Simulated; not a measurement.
# Calculated records

**Mo2NO2 monolayer: phonons and vibrational spectra**

The cell holds 5 atoms: 1 N, 2 Mo and 2 O. Cell: a = 3.128 Å, b = 3.128 Å, c = 32.600 Å, α = 90.0°, β = 90.0°, γ = 120.0°. Vacuum lies along c.

```
method                                                  : DFT PBEsol, scalar-relativistic, plane waves, PAW; PAW set soft_1
program                                                 : unnamed code
settings of one run                                     : cutoff 420 eV, 20×20×1 k-mesh, 4×4×1 q-mesh, Methfessel-Paxton occupations, smearing width 0.2 eV, PAW set soft 1
cost                                                    : 2 runs, 19 min in all on 8 threads of Arm Neoverse V2, shared host (the runs of this entry)
notes                                                   : This run has no spin polarisation, although Mo can carry a moment. Values taken over the cell’s volume include its vacuum. The program’s warnings: eigensolver not converged, symmetry narrowed by fft grid and vibrations at or below zero. With no gap, or one that is small against the smearing, the frequencies hang on the k mesh and the smearing, most of all near Kohn anomalies. The phonon runs are without spin polarisation, although the cell has an odd electron count. In a sheet or slab the interpolated bending branch near Γ is rough, since the rotational sum rule isn’t imposed. [rest of the remark cut]
space group (within 0.01 Å)                             : P-3m1
area per atom                                           : 1.69 Å²
electronic character                                    : no gap on this mesh
highest optical mode at the zone centre (no LO-TO term) : 685 cm⁻¹
lowest optical zone-centre mode                         : 151 cm⁻¹
lowest mode on the q mesh (acoustic modes at Γ apart)   : -164 cm⁻¹
highest frequency on the path or at a solved wavevector : 720 cm⁻¹
imaginary modes on the 4×4×1 q mesh                     : yes
```

Modes are clearly imaginary (beyond 10i cm⁻¹) at 3 of the 4 irreducible wavevectors, most at q = (0, 0.25, 0) (164.2i cm⁻¹), so this structure is not a minimum of the energy. The optical modes at Γ span 151 to 685 cm⁻¹.

[Logs are printed without paths, hosts, clocks, repeated set-up lines and the standing remarks that a program may print on its own settings, such as how far it seeks lower states.]

[Hosts, paths, dates, database ids (printed as entryN), source tags and the programs' standing remarks are cut or masked in the printed files.]
